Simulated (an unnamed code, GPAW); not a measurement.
# 1T-SbSBr under 1T-SrClBr, AA': dipole along the normal against field, fitted and tested on a withheld row

System: 1T-SbSBr under 1T-SrClBr, AA', 2 Br, 1 Sb, 1 S, 1 Sr and 1 Cl in the cell. Cell as run: a = 4.148, b = 4.148, c = 25.402 Å, angles 90.0, 90.0, 120.0°, 6 atoms.

Method: unnamed-code plane waves; layer without images along its normal, relaxation of atoms and in-plane cell, with D3(BJ) dispersion; induced dipole against applied field (GPAW 26.7.0 and the unnamed code). Settings shared by all rows: cutoff 400 eV. The levels nearest the Fermi level on the mesh lie 1.20 eV apart, so the slab is gapped there: the smearing puts the Fermi level inside the gap, and from either face the ionisation energy is the work function plus 0.67 eV. Both are Kohn-Sham levels on the mesh, and semilocal gaps are too small, so the affinity tends to come out too large and the ionisation energy too small. The layer's cell and atoms come from the relaxation; spin-orbit coupling and temperature are left out.

Computed values, one withheld:

```csv
field (V/Å),dipole along the normal (e·Å)
-0.2,-0.1181
-0.1,-0.0443
-0.05,-0.0074
0,0.0294
0.05,0.0663
0.1,0.1032
0.2,?
0.3,0.2509
```

Q: What dipole along the normal should the row at field = 0.2 V/Å hold? Fit a suitable law to the other rows.

**Law.** In a weak field the induced dipole is proportional to the field, so the points should lie on a straight line whose intercept is the permanent dipole. In symbols, p = c0 + c1 F, with dipole along the normal in e·Å.

**Fit.** Least squares on 7 rows: the means are 0.0142857 for F and 0.04 for the value; the sums about the means are Sxx = 0.153571 and Sxy = 0.113325. So c1 = Sxy/Sxx = 0.73793 and c0 = 0.04 − c1 × 0.0142857 = 0.029458.

```csv
field (V/Å),computed,fit,computed − fit
-0.2,-0.1181,-0.11813,0.00003
-0.1,-0.0443,-0.04433,0.00004
-0.05,-0.0074,-0.00744,0.00004
0,0.0294,0.02946,-0.00006
0.05,0.0663,0.06635,-0.00005
0.1,0.1032,0.10325,-0.00005
0.3,0.2509,0.25084,0.00006
```

The slope, 0.738 e Å²/V, is the response of the cell; times 14.40 eV Å it is a polarisability volume α of 10.6 Å³. Over the cell's area of 14.9 Å², 4πα/A = 8.96 Å, which in a slab model is d (1 − 1/ε).

**Prediction.** At field = 0.2 V/Å the law predicts 0.17704 e·Å. The computed value is 0.1771 e·Å, within one unit of its last digit of the prediction. The row lies between fitted rows, so this is an interpolation. The miss is of the size of the rounding of the printed values.

Wall times in the study that this comes from, which may hold more runs than are used here (GPAW, whole script, PBE, SrSbSBr2Cl, 6 atoms, k-mesh 9×9, cutoff 400 eV): 8 runs, 32 s to 1.7 min each, on 1 thread of Intel Xeon 6975P-C (Granite Rapids), shared host.

[Logs are printed without paths, hosts, clocks, repeated set-up lines and the standing remarks that a program may print on its own settings, such as how far it seeks lower states.]

[Hosts, paths, dates, database ids (printed as entryN), source tags and the programs' standing remarks are cut or masked in the printed files.]
